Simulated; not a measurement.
# Sb monolayer: energy less the reference against strain, fitted and tested on a withheld row

System: Sb monolayer, 2 Sb in the cell. From the study “Sb monolayer: modes against uniaxial strain along the armchair direction, normal to a, with the width clamped”.

Method: DFT PBE, scalar-relativistic, plane waves, PAW; PAW set soft_1. Settings shared by all rows: cutoff 420 eV, 9×9×1 k-mesh. The width is clamped, so the contraction across the strain that a free sheet shows is left out. Spin-orbit coupling is left out, which can matter for the heavy elements here. The starting cell was built on a prototype and not taken from a measurement. Only the zone centre was solved, so an instability at another wavevector cannot show here.

Energies are extrapolated to zero smearing, and E0 is that at rest; the cell is clamped and the atoms are relaxed.

Results; the value marked ? is withheld:

```
strain (%)  energy less the reference (meV/atom)
        -3                                  6.98
        -2                                     ?
        -1                                  0.75
         0                                  0.00
         1                                  0.73
         2                                  2.86
         3                                  6.33
         4                                 11.07
         5                                 17.00
```

Choose a law, fit it, and give the withheld energy less the reference (strain = -2 %).

**Law.** Counted from rest, the energy starts with the square of the strain, and a cubic term holds the first anharmonic part. In symbols, E = c2 x² + c3 x³, x in %, with energy less the reference in meV/atom.

**Fit.** Least squares on 7 rows gives c2 = 0.73959 and c3 = -0.01193.

```
strain (%)  computed     fit  computed − fit
        -3      6.98   6.978           0.002
        -1      0.75   0.752          -0.002
         1      0.73   0.728           0.002
         2      2.86   2.863          -0.003
         3      6.33   6.334          -0.004
         4     11.07  11.070           0.000
         5     17.00  16.998           0.002
```

The cubic term is negative, so stretching costs less than compression of the same size.

**Prediction.** At strain = -2 % the law predicts 3.054 meV/atom. The computed value is 3.05 meV/atom, within one unit of its last digit of the prediction. The row lies between fitted rows, so this is an interpolation. The miss is of the size of the rounding of the printed values.

Measured cost of this study's runs, whether or not they are used above (PBE, Sb, 2 atoms, k-mesh 9×9×1, cutoff 420 eV), all on 4 threads of Arm Neoverse V1, shared host:

| run | runs | wall time |
| --- | --- | --- |
| cell relaxation | 2 | 7.7 to 8.2 s each |
| DFPT phonons | 9 | 27 to 40 s each |
| relaxation of atoms | 8 | 12 to 16 s each |

[Logs are printed without paths, hosts, clocks, repeated set-up lines and the standing remarks that a program may print on its own settings, such as how far it seeks lower states.]

[Hosts, paths, dates, database ids (printed as entryN), source tags and the programs' standing remarks are cut or masked in the printed files.]
